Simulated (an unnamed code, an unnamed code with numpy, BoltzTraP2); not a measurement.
# NaLiCl2 (invented, CuAu-ordered zincblende type): Seebeck coefficient, 600 K against p-type doping, fitted and tested on a withheld row

System: NaLiCl2 (invented, CuAu-ordered zincblende type), 1 Li, 1 Na and 2 Cl in the cell, space group P-4m2. Cell as run: a = 4.124, b = 4.124, c = 5.974 Å, angles 90.0, 90.0, 90.0°, 4 atoms. From the study “NaLiCl2 (invented, CuAu-ordered zincblende type): band edges, effective masses and transport”.

Method: DFT PBE, scalar-relativistic, plane waves, PAW (unnamed code). Settings shared by all rows: cutoff 420 eV. Semilocal functionals usually give gaps that are too small, and light masses that are too light along with them. The structure was built on a prototype and is not known to exist; its stability against other structures was not tested.

Boltzmann transport in rigid bands with a constant relaxation time, without phonon drag. Mean of the diagonal.

The table, with one value held back:

| p-type doping (cm⁻³) | Seebeck coefficient, 600 K (μV/K) |
| --- | --- |
| 1.000e17 | ? |
| 1.000e18 | 892.4 |
| 3.000e18 | 797.8 |
| 1.000e19 | 694.0 |
| 3.000e19 | 599.4 |
| 1.000e20 | 495.9 |
| 3.000e20 | 401.8 |
| 1.000e21 | 300.0 |

Fit the rows given and predict the Seebeck coefficient, 600 K at p-type doping = 1.000e17 cm⁻³.

**Law.** For a non-degenerate semiconductor the Seebeck coefficient moves by (k/e) ln 10 = 198 μV/K for each decade of carriers, a straight line in log10 n. Only rows with |S| over 200 μV/K (a picked bound, near the onset of degeneracy) and past any maximum of |S| are used. In symbols, S = c0 + c1 log10 n, with Seebeck coefficient, 600 K in μV/K.

**Fit.** Least squares on 7 rows: the means are 19.4901 for log10 n and 597.329 for the value; the sums about the means are Sxx = 7.00091 and Sxy = -1383.81. So c1 = Sxy/Sxx = -197.662 and c0 = 597.329 − c1 × 19.4901 = 4449.78.

| p-type doping (cm⁻³) | log10 n | computed | fit | computed − fit |
| --- | --- | --- | --- | --- |
| 1.000e18 | 18 | 892.4 | 891.86 | 0.54 |
| 3.000e18 | 18.477 | 797.8 | 797.58 | 0.22 |
| 1.000e19 | 19 | 694.0 | 694.20 | -0.20 |
| 3.000e19 | 19.477 | 599.4 | 599.92 | -0.52 |
| 1.000e20 | 20 | 495.9 | 496.54 | -0.64 |
| 3.000e20 | 20.477 | 401.8 | 402.26 | -0.46 |
| 1.000e21 | 21 | 300.0 | 298.88 | 1.12 |

The slope is -198 μV/K a decade, 100 % of the non-degenerate 198.

**Prediction.** At p-type doping = 1.000e17 cm⁻³, log10 n = 17, so the law predicts 1089.53 μV/K. The computed value is 1090.8 μV/K, 1.27 above the prediction (0.1 % of it). The row lies beyond the fitted rows, so this is an extrapolation. The miss is 2.1 times the rms residual of the fit, 0.60.

Wall times in the study that this comes from, which may hold more runs than are used here (unnamed code, PBE, NaLiCl2, 4 atoms, cutoff 420 eV), all on 2 threads of Arm Neoverse V2, shared host:

| run | k-mesh | dense mesh | runs | wall time |
| --- | --- | --- | --- | --- |
| SCF | 4×4×4 | – | 1 | 1.2 s |
| cell relaxation | 6×6×4 | – | 3 | 8.8 to 14 s each |
| SCF, dense-mesh levels and bands, from a saved state | 6×6×4 | 14×14×10 | 1 | 19 s |
| SCF and states at listed k-points, from a saved state | 6×6×4 | – | 1 | 9 s |

[Hosts, paths, dates, database ids (printed as entryN), source tags and the programs' standing remarks are cut or masked in the printed files.]
